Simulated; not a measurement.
# 1T-VBrI monolayer: dipole of the cell against applied field, fitted and tested on a withheld row

System: 1T-VBrI monolayer, 1 I, 1 V and 1 Br in the cell. Cell as run: a = 3.962, b = 3.962, c = 21.089 Å, angles 90.0, 90.0, 120.0°, 3 atoms. From the study “1T-VBrI monolayer in a perpendicular field”.

Method: plane-wave DFT, PBE+U-D4, built-in PAW; response to a field along the normal, atoms held. Semilocal functionals give gaps that are too small, and excitons are not included. Spin-orbit coupling is left out, which matters for the bands of elements this heavy.

The table, with one value held back:

| applied field (V/Å) | dipole of the cell (e·Å) |
| --- | --- |
| -0.2 | -0.0970 |
| -0.1 | -0.0606 |
| 0 | ? |
| 0.1 | 0.0121 |
| 0.2 | 0.0485 |
| 0.35 | 0.1032 |

**Question.** Choose a law, fit it, and give the withheld dipole of the cell (applied field = 0 V/Å).

**Law.** In a weak field the induced dipole is proportional to the field, so the points should lie on a straight line whose intercept is the permanent dipole. In symbols, p = c0 + c1 F, with dipole of the cell in e·Å.

**Fit.** Least squares on 5 rows: the means are 0.07 for F and 0.00124 for the value; the sums about the means are Sxx = 0.198 and Sxy = 0.072056. So c1 = Sxy/Sxx = 0.363919 and c0 = 0.00124 − c1 × 0.07 = -0.024234.

| applied field (V/Å) | computed | fit | computed − fit |
| --- | --- | --- | --- |
| -0.2 | -0.0970 | -0.09702 | 0.00002 |
| -0.1 | -0.0606 | -0.06063 | 0.00003 |
| 0.1 | 0.0121 | 0.01216 | -0.00006 |
| 0.2 | 0.0485 | 0.04855 | -0.00005 |
| 0.35 | 0.1032 | 0.10314 | 0.00006 |

The slope, 0.364 e Å²/V, is the response of the cell; times 14.40 eV Å it is a polarisability volume α of 5.24 Å³. Over the cell's area of 13.6 Å², 4πα/A = 4.84 Å, which in a slab model is d (1 − 1/ε).

**Prediction.** At applied field = 0 V/Å the law predicts -0.02423 e·Å. The computed value is -0.0243 e·Å, within one unit of its last digit of the prediction. The row lies between fitted rows, so this is an interpolation. The miss is of the size of the rounding of the printed values.

Wall times in the study that this comes from, which may hold more runs than are used here (PBE+U-D4, spin-polarised, VIBr, 3 atoms, k-mesh 12×12×1, cutoff 420 eV), all on 4 threads of Arm Neoverse N1, shared host:

| run | runs | wall time |
| --- | --- | --- |
| SCF, bands and DOS | 2 | 38 to 40 s each |
| SCF and bands | 4 | 30 to 31 s each |

[Hosts, paths, dates, database ids (printed as entryN), source tags and the programs' standing remarks are cut or masked in the printed files.]

[Maps of the electrostatic potential energy from the program leave out the sawtooth potential of an applied field or a dipole correction, so their vacuum need not be flat; planar profiles and work functions include it.]
